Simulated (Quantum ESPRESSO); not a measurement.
# 2H-WSeTe, 1 layer: a series in biaxial strain, part 4 of 8

What law, if any, do the results for 2H-WSeTe, 1 layer follow against biaxial strain?

Quantum ESPRESSO 7.5; plane-wave DFT, PBE, GBRV ultrasoft pseudopotentials.

So far. Step 2 (Variable-cell relaxation of the reference):  The last row is no step: it is a fresh SCF in the final cell with a new plane-wave basis, -0 meV from the row before. Step 3 (Relaxing the ions, -4 %): The relaxation lowers the energy by 18 meV an atom.

### Step 6. Band structure, -4 %

Bands along a path place the edges.

File m0.bands.in:

```
&control
  prefix = 'm0.bands'
  outdir = './out'
  pseudo_dir = './pseudo'
  calculation = 'bands'
  tefield = .true.
  dipfield = .true.
/
&system
  ibrav = 0
  nat = 3
  ntyp = 3
  ecutwfc = 40
  ecutrho = 200
  occupations = 'smearing'
  smearing = 'fd'
  degauss = 0.002
  edir = 3
  emaxpos = 0.97
  eopreg = 0.04
  eamp = 0.0
  nbnd = 19
/
&electrons
  conv_thr = 1e-07
  mixing_beta = 0.4
  electron_maxstep = 120
  mixing_mode = 'plain'
/
ATOMIC_SPECIES
  Te  127.6000  te_pbe_v1.uspp.F.UPF
  W   183.8400  w_pbe_v1.2.uspp.F.UPF
  Se  78.9710  se_pbe_v1.uspp.F.UPF
CELL_PARAMETERS angstrom
  3.30244993824000 0.00000000000000 0.00000000000000
  -1.65122496864000 2.86000554144000 0.00000000000000
  0.00000000000000 0.00000000000000 18.85754675600000
ATOMIC_POSITIONS crystal
  Te  0.333333333300 0.666666666700 0.403902498700
  W   0.000000000000 0.000000000000 0.507076185300
  Se  0.333333333300 0.666666666700 0.595870553100
K_POINTS crystal_b
4
  0.0000000000 0.0000000000 0.0000000000 12
  0.5000000000 0.0000000000 0.0000000000 12
  0.3333333333 0.3333333333 0.0000000000 12
  0.0000000000 0.0000000000 0.0000000000 1
```

On the command line:

```console
$ cp -r out/m0.scf.save out/m0.bands.save
$ cp out/m0.scf.xml out/m0.bands.xml
$ OMP_NUM_THREADS=1 mpirun -n 4 pw.x -nk 4 -in m0.bands.in > m0.bands.out
```

The program printed:

```text
[banner, memory and clock lines left out]
Program PWSCF v.7.5 starts

          URL

     Presently no symmetry can be used with electric field

     Atomic positions and unit cell read from directory:
     ./out/m0.bands.save/

     G-vector sticks info

     bravais-lattice index     =            0
     lattice parameter (alat)  =       6.2407  a.u.
     unit-cell volume          =    1201.9459 (a.u.)^3
     number of atoms/cell      =            3
     number of atomic types    =            3
     number of electrons       =        26.00
     number of Kohn-Sham states=           19
     kinetic-energy cutoff     =      40.0000  Ry
     charge density cutoff     =     200.0000  Ry
     Exchange-correlation= SLA  PW   PBE  PBE
                           (   1   4   3   4   0   0   0)

     celldm(1)=   6.240726  celldm(2)=   0.000000  celldm(3)=   0.000000
     celldm(4)=   0.000000  celldm(5)=   0.000000  celldm(6)=   0.000000

     crystal axes: (cart. coord. in units of alat)
               a(1) = (   1.000000   0.000000   0.000000 )
               a(2) = (  -0.500000   0.866025   0.000000 )
               a(3) = (   0.000000   0.000000   5.710169 )

     reciprocal axes: (cart. coord. in units 2 pi/alat)
               b(1) = (  1.000000  0.577350 -0.000000 )
               b(2) = (  0.000000  1.154701  0.000000 )
               b(3) = (  0.000000 -0.000000  0.175126 )

     PseudoPot. # 1 for Te read from file:
     ./pseudo/te_pbe_v1.uspp.F.UPF
     Pseudo is Ultrasoft + core correction, Zval =  6.0
     Generated by new atomic code, or converted to UPF format
     Using radial grid of  891 points,  5 beta functions with:
                l(1) =   0
                l(2) =   0
                l(3) =   1
                l(4) =   1
                l(5) =   2
     Q(r) pseudized with  6 coefficients,  rinner =    1.800   1.800   1.800
                                                       1.800   1.800

     PseudoPot. # 2 for W  read from file:
     ./pseudo/w_pbe_v1.2.uspp.F.UPF
     Pseudo is Ultrasoft + core correction, Zval = 14.0
     Generated by new atomic code, or converted to UPF format
     Using radial grid of  923 points,  8 beta functions with:
                l(1) =   0
                l(2) =   0
                l(3) =   0
                l(4) =   1
                l(5) =   1
                l(6) =   2
                l(7) =   2
                l(8) =   3
     Q(r) pseudized with  6 coefficients,  rinner =    1.350   1.350   1.350
                                                       1.350   1.350   1.350
                                                       1.350

     PseudoPot. # 3 for Se read from file:
     ./pseudo/se_pbe_v1.uspp.F.UPF
     Pseudo is Ultrasoft + core correction, Zval =  6.0
     Generated by new atomic code, or converted to UPF format
     Using radial grid of  877 points,  6 beta functions with:
                l(1) =   0
                l(2) =   0
                l(3) =   1
                l(4) =   1
                l(5) =   2
                l(6) =   2
     Q(r) pseudized with  8 coefficients,  rinner =    1.300   1.300   1.300
                                                       1.300   1.300

     atomic species   valence    mass     pseudopotential
     Te                6.00   127.60000     Te( 1.00)
     W                14.00   183.84000     W ( 1.00)
     Se                6.00    78.97100     Se( 1.00)

     No symmetry found

   Cartesian axes

     site n.     atom                  positions (alat units)
         1        Te     tau(   1) = (   0.0000000   0.5773503   2.3063515  )
         2        W      tau(   2) = (   0.0000000   0.0000000   2.8954906  )
         3        Se     tau(   3) = (   0.0000000   0.5773503   3.4025215  )

     number of k points=    37  Fermi-Dirac smearing, width (Ry)=  0.0020
                       cart. coord. in units 2pi/alat
        k(    1) = (   0.0000000   0.0000000   0.0000000), wk =   0.0540541
        k(    2) = (   0.0416667   0.0240563   0.0000000), wk =   0.0540541
        k(    3) = (   0.0833333   0.0481125   0.0000000), wk =   0.0540541
        k(    4) = (   0.1250000   0.0721688   0.0000000), wk =   0.0540541
        k(    5) = (   0.1666667   0.0962250   0.0000000), wk =   0.0540541
        k(    6) = (   0.2083333   0.1202813   0.0000000), wk =   0.0540541
        k(    7) = (   0.2500000   0.1443376   0.0000000), wk =   0.0540541
        k(    8) = (   0.2916667   0.1683938   0.0000000), wk =   0.0540541
        k(    9) = (   0.3333333   0.1924501   0.0000000), wk =   0.0540541
        k(   10) = (   0.3750000   0.2165064   0.0000000), wk =   0.0540541
        k(   11) = (   0.4166667   0.2405626   0.0000000), wk =   0.0540541
        k(   12) = (   0.4583333   0.2646189   0.0000000), wk =   0.0540541
        k(   13) = (   0.5000000   0.2886751   0.0000000), wk =   0.0540541
        k(   14) = (   0.4861111   0.3127314   0.0000000), wk =   0.0540541
        k(   15) = (   0.4722222   0.3367877   0.0000000), wk =   0.0540541
        k(   16) = (   0.4583333   0.3608439   0.0000000), wk =   0.0540541
        k(   17) = (   0.4444444   0.3849002   0.0000000), wk =   0.0540541
        k(   18) = (   0.4305556   0.4089564   0.0000000), wk =   0.0540541
        k(   19) = (   0.4166667   0.4330127   0.0000000), wk =   0.0540541
        k(   20) = (   0.4027778   0.4570690   0.0000000), wk =   0.0540541
        k(   21) = (   0.3888889   0.4811252   0.0000000), wk =   0.0540541
        k(   22) = (   0.3750000   0.5051815   0.0000000), wk =   0.0540541
        k(   23) = (   0.3611111   0.5292377   0.0000000), wk =   0.0540541
        k(   24) = (   0.3472222   0.5532940   0.0000000), wk =   0.0540541
        k(   25) = (   0.3333333   0.5773503   0.0000000), wk =   0.0540541
        k(   26) = (   0.3055556   0.5292377   0.0000000), wk =   0.0540541
        k(   27) = (   0.2777778   0.4811252   0.0000000), wk =   0.0540541
        k(   28) = (   0.2500000   0.4330127   0.0000000), wk =   0.0540541
        k(   29) = (   0.2222222   0.3849002   0.0000000), wk =   0.0540541
        k(   30) = (   0.1944444   0.3367877   0.0000000), wk =   0.0540541
        k(   31) = (   0.1666667   0.2886751   0.0000000), wk =   0.0540541
        k(   32) = (   0.1388889   0.2405626   0.0000000), wk =   0.0540541
        k(   33) = (   0.1111111   0.1924501   0.0000000), wk =   0.0540541
        k(   34) = (   0.0833333   0.1443376   0.0000000), wk =   0.0540541
        k(   35) = (   0.0555556   0.0962250   0.0000000), wk =   0.0540541
        k(   36) = (   0.0277778   0.0481125   0.0000000), wk =   0.0540541
        k(   37) = (   0.0000000   0.0000000   0.0000000), wk =   0.0540541

[...]
k = 0.1667 0.0962 0.0000 (  5133 PWs)   bands (ev):

   -72.7965 -37.0824 -36.9458 -36.9042 -12.8723 -11.6189  -4.5982  -2.1846
    -1.5440  -0.6713  -0.2079   0.2733   0.4757   3.1372   3.7918   4.0386
     5.0429   5.2328   6.1234

          k = 0.2083 0.1203 0.0000 (  5121 PWs)   bands (ev):

   -72.7954 -37.0774 -36.9720 -36.9103 -12.6737 -11.4236  -4.3330  -2.5154
    -1.8675  -0.7278  -0.5126   0.2895   0.3244   2.7989   3.7926   3.8528
     5.1299   5.4935   6.4081

          k = 0.2500 0.1443 0.0000 (  5137 PWs)   bands (ev):

   -72.7941 -37.0721 -37.0003 -36.9172 -12.4530 -11.1864  -4.0649  -2.8933
    -2.2720  -0.8559  -0.7841   0.1416   0.3946   2.6241   3.6842   3.9086
     5.2140   5.7932   6.7395

          k = 0.2917 0.1684 0.0000 (  5143 PWs)   bands (ev):

   -72.7929 -37.0670 -37.0281 -36.9240 -12.2238 -10.9111  -3.9095  -3.2078
    -2.7419  -1.0126  -0.9814  -0.0282   0.5382   2.6085   3.5671   4.0880
     5.2782   6.1046   7.0284

          k = 0.3333 0.1925 0.0000 (  5141 PWs)   bands (ev):

   -72.7917 -37.0621 -37.0540 -36.9302 -12.0020 -10.6067  -4.1211  -3.3247
    -3.1078  -1.1651  -1.1075  -0.1330   0.6760   2.7045   3.5181   4.2887
     5.3195   6.3380   6.9713

          k = 0.3750 0.2165 0.0000 (  5125 PWs)   bands (ev):

   -72.7907 -37.0765 -37.0573 -36.9354 -11.8042 -10.2919  -4.5504  -3.6776
    -3.0258  -1.2952  -1.1772  -0.1436   0.7825   2.8603   3.5346   4.4707
     5.3412   6.1876   6.9411

          k = 0.4167 0.2406 0.0000 (  5141 PWs)   bands (ev):

   -72.7900 -37.0935 -37.0541 -36.9398 -11.6471 -10.0003  -4.9771  -3.9812
    -2.9249  -1.3935  -1.2075  -0.0722   0.8506   3.0290   3.5921   4.5939
     5.3491   5.7785   7.0990

          k = 0.4583 0.2646 0.0000 (  5134 PWs)   bands (ev):

   -72.7895 -37.1039 -37.0519 -36.9425 -11.5455  -9.7841  -5.2901  -4.1707
    -2.8739  -1.4543  -1.2171   0.0234   0.8857   3.1654   3.6517   4.6334
     5.3501   5.4679   7.3020

          k = 0.5000 0.2887 0.0000 (  5124 PWs)   bands (ev):

   -72.7893 -37.1074 -37.0512 -36.9433 -11.5103  -9.7026  -5.4062  -4.2350
    -2.8597  -1.4749  -1.2189   0.0672   0.8962   3.2199   3.6766   4.6276
     5.3496   5.3632   7.4440

          k = 0.4861 0.3127 0.0000 (  5128 PWs)   bands (ev):

   -72.7893 -37.1070 -37.0511 -36.9443 -11.5069  -9.6965  -5.3954  -4.2311
    -2.8548  -1.5029  -1.2107   0.0127   0.8856   3.2302   3.6865   4.6346
     5.2211   5.4287   7.5489

          k = 0.4722 0.3368 0.0000 (  5120 PWs)   bands (ev):

   -72.7893 -37.1054 -37.0509 -36.9473 -11.4971  -9.6786  -5.3629  -4.2197
    -2.8404  -1.5773  -1.1934  -0.1479   0.8624   3.2520   3.7186   4.6535
     5.0044   5.4977   7.7554

          k = 0.4583 0.3608 0.0000 (  5136 PWs)   bands (ev):

   -72.7892 -37.1029 -37.0507 -36.9524 -11.4812  -9.6493  -5.3092  -4.2019
    -2.8179  -1.6829  -1.1769  -0.4013   0.8408   3.2676   3.7723   4.6645
     4.7717   5.5831   7.8770

          k = 0.4444 0.3849 0.0000 (  5134 PWs)   bands (ev):

   -72.7891 -37.0995 -37.0502 -36.9592 -11.4599  -9.6096  -5.2350  -4.1793
    -2.7899  -1.8080  -1.1652  -0.7216   0.8284   3.2657   3.8315   4.4870
     4.7569   5.6807   7.9802

          k = 0.4306 0.4090 0.0000 (  5142 PWs)   bands (ev):

   -72.7889 -37.0951 -37.0498 -36.9674 -11.4343  -9.5609  -5.1413  -4.1547
    -2.7605  -1.9421  -1.1630  -1.0764   0.8274   3.2438   3.8522   4.3082
     4.8301   5.7828   8.0834

          k = 0.4167 0.4330 0.0000 (  5138 PWs)   bands (ev):

   -72.7888 -37.0898 -37.0492 -36.9769 -11.4059  -9.5053  -5.0297  -4.1313
    -2.7368  -2.0753  -1.4533  -1.1555   0.8386   3.2037   3.7823   4.2367
     4.9388   5.8817   8.1615

          k = 0.4028 0.4571 0.0000 (  5136 PWs)   bands (ev):

   -72.7886 -37.0837 -37.0486 -36.9874 -11.3760  -9.4453  -4.9023  -4.1130
    -2.7331  -2.1979  -1.8024  -1.1621   0.8626   3.1489   3.6527   4.2450
     5.0779   5.9703   8.1009

          k = 0.3889 0.4811 0.0000 (  5122 PWs)   bands (ev):

   -72.7885 -37.0769 -37.0479 -36.9981 -11.3467  -9.3843  -4.7624  -4.1038
    -2.7801  -2.3021  -2.0863  -1.1742   0.8986   3.0872   3.5194   4.2814
     5.2340   6.0419   7.8475

          k = 0.3750 0.5052 0.0000 (  5104 PWs)   bands (ev):

   -72.7884 -37.0696 -37.0472 -37.0089 -11.3199  -9.3266  -4.6152  -4.1072
    -2.9169  -2.3817  -2.2511  -1.1907   0.9433   3.0292   3.4015   4.3293
     5.3874   6.0914   7.5608

          k = 0.3611 0.5292 0.0000 (  5110 PWs)   bands (ev):

   -72.7882 -37.0622 -37.0470 -37.0194 -11.2980  -9.2776  -4.4703  -4.1261
    -3.1103  -2.4325  -2.3121  -1.2089   0.9895   2.9840   3.3065   4.3808
     5.5126   6.1202   7.3230

          k = 0.3472 0.5533 0.0000 (  5102 PWs)   bands (ev):

   -72.7882 -37.0552 -37.0465 -37.0284 -11.2832  -9.2434  -4.3445  -4.1627
    -3.2709  -2.4576  -2.3279  -1.2240   1.0262   2.9568   3.2434   4.4249
     5.5828   6.1388   7.1693

          k = 0.3333 0.5774 0.0000 (  5106 PWs)   bands (ev):

   -72.7882 -37.0516 -37.0465 -37.0327 -11.2778  -9.2305  -4.2780  -4.1981
    -3.3319  -2.4642  -2.3301  -1.2304   1.0409   2.9482   3.2211   4.4439
     5.5980   6.1489   7.1171

          k = 0.3056 0.5292 0.0000 (  5092 PWs)   bands (ev):

   -72.7883 -37.0601 -37.0469 -37.0207 -11.3032  -9.2927  -4.4004  -4.1207
    -3.1344  -2.4551  -2.3301  -1.1939   0.9770   2.9666   3.3029   4.3546
     5.6245   6.0872   7.2944

          k = 0.2778 0.4811 0.0000 (  5098 PWs)   bands (ev):

   -72.7887 -37.0677 -37.0485 -37.0023 -11.3861  -9.4904  -4.4377  -3.9822
    -2.7762  -2.4542  -2.3048  -1.0718   0.8299   2.9347   3.4747   4.1915
     5.6137   6.1207   7.6968

          k = 0.2500 0.4330 0.0000 (  5130 PWs)   bands (ev):

   -72.7893 -37.0677 -37.0516 -36.9836 -11.5301  -9.8033  -4.3027  -3.7237
    -2.7155  -2.3881  -2.0465  -0.8795   0.7037   2.7498   3.6302   4.0701
     5.4121   6.5032   7.8745

          k = 0.2222 0.3849 0.0000 (  5132 PWs)   bands (ev):

   -72.7903 -37.0590 -37.0553 -36.9656 -11.7292 -10.1792  -4.0319  -3.3462
    -2.9081  -2.3134  -1.5671  -0.6613   0.6642   2.4980   3.7280   3.8855
     5.2443   7.0356   7.2991

          k = 0.1944 0.3368 0.0000 (  5152 PWs)   bands (ev):

   -72.7915 -37.0613 -37.0413 -36.9490 -11.9702 -10.5659  -3.6996  -3.2685
    -2.7639  -2.1863  -1.0738  -0.4668   0.6898   2.3360   3.6336   3.7540
     5.1554   6.7353   7.5357

          k = 0.1667 0.2887 0.0000 (  5134 PWs)   bands (ev):

   -72.7929 -37.0669 -37.0173 -36.9340 -12.2348 -10.9269  -3.7348  -3.1585
    -2.2948  -1.9079  -0.6275  -0.3327   0.6962   2.3748   3.4782   3.6935
     5.1082   6.2503   7.1436

          k = 0.1389 0.2406 0.0000 (  5135 PWs)   bands (ev):

   -72.7944 -37.0732 -36.9890 -36.9210 -12.5025 -11.2421  -4.0845  -2.7404
    -1.9831  -1.3822  -0.3393  -0.2004   0.6581   2.6102   3.5121   3.6367
     5.0528   5.8252   6.6958

          k = 0.1111 0.1925 0.0000 (  5159 PWs)   bands (ev):

   -72.7958 -37.0795 -36.9599 -36.9105 -12.7522 -11.5027  -4.4291  -2.3394
    -1.7023  -0.8681  -0.2750   0.0268   0.6346   2.9726   3.6191   3.7859
     4.9721   5.4638   6.3111

          k = 0.0833 0.1443 0.0000 (  5145 PWs)   bands (ev):

   -72.7971 -37.0849 -36.9324 -36.9020 -12.9655 -11.7059  -4.7243  -2.0298
    -1.3950  -0.6859  -0.0413   0.1984   0.6431   3.4092   3.7981   4.0883
     4.9027   5.1730   6.0011

          k = 0.0556 0.0962 0.0000 (  5155 PWs)   bands (ev):

   -72.7981 -37.0891 -36.9106 -36.8961 -13.1278 -11.8510  -4.9484  -1.8333
    -1.1014  -0.7304   0.2256   0.3910   0.6450   3.7772   4.1888   4.3096
     4.8889   5.0091   5.7752

          k = 0.0278 0.0481 0.0000 (  5161 PWs)   bands (ev):

   -72.7987 -37.0919 -36.8962 -36.8925 -13.2290 -11.9381  -5.0880  -1.7314
    -0.8902  -0.7897   0.3906   0.5535   0.6258   4.0768   4.2376   4.6513
     4.9281   5.0754   5.6377

          k = 0.0000 0.0000 0.0000 (  5171 PWs)   bands (ev):

   -72.7989 -37.0928 -36.8914 -36.8914 -13.2634 -11.9672  -5.1354  -1.7007
    -0.8131  -0.8131   0.4626   0.6066   0.6066   4.2220   4.2220   4.6535
     5.1212   5.1212   5.5907

     XML data file, pseudopotentials, collected wavefunctions

                                        0.00s GPU  (     711 calls)
[key lines of the parts left out:]
Dipole field         -0.0008 Ry au,
```

Run time: 17 s. Hardware: 4 MPI ranks of Arm Neoverse V2, shared host; peak memory 0.32 GiB; 66 s of CPU time.

Numbers from this step:

* conduction bottom, on the run's zero: 2.336 eV
* gap by band count: 1.295 eV

Band numbers count within the set of bands kept for display. Electronic bands along the path, in eV, zero at the highest filled level of the SCF mesh; v1 is the highest filled band, c1 the lowest empty one:

| point | v4 | v3 | v2 | v1 | c1 | c2 | c3 | c4 |
| --- | --- | --- | --- | --- | --- | --- | --- | --- |
| Γ | -1.85 | -0.58 | -0.43 | -0.43 | 3.18 | 3.18 | 3.61 | 4.08 |
| halfway | -1.90 | -1.83 | -0.90 | -0.65 | 1.58 | 2.64 | 2.87 | 4.17 |
| M | -2.52 | -2.26 | -0.97 | -0.14 | 2.18 | 2.64 | 3.59 | 4.31 |
| halfway | -3.12 | -2.49 | -2.20 | -0.20 | 2.16 | 2.74 | 3.20 | 3.90 |
| K | -3.51 | -3.37 | -2.27 | 0.00 | 1.91 | 2.18 | 3.40 | 4.56 |
| halfway | -2.95 | -1.67 | -1.37 | -0.35 | 1.33 | 2.44 | 2.65 | 4.07 |
| Γ | -1.85 | -0.58 | -0.43 | -0.43 | 3.18 | 3.18 | 3.61 | 4.08 |

Along this path the valence top lies at K and the conduction bottom between K and Γ.

[end of part 4 of 8]

[Logs are printed without paths, hosts, clocks, repeated set-up lines and the standing remarks that a program may print on its own settings, such as how far it seeks lower states.]

[Hosts, paths, dates, database ids (printed as entryN), source tags and the programs' standing remarks are cut or masked in the printed files.]

[Maps of the electrostatic potential energy from the unnamed code leave out the sawtooth potential of an applied field or a dipole correction, so their vacuum need not be flat; planar profiles and work functions include it.]
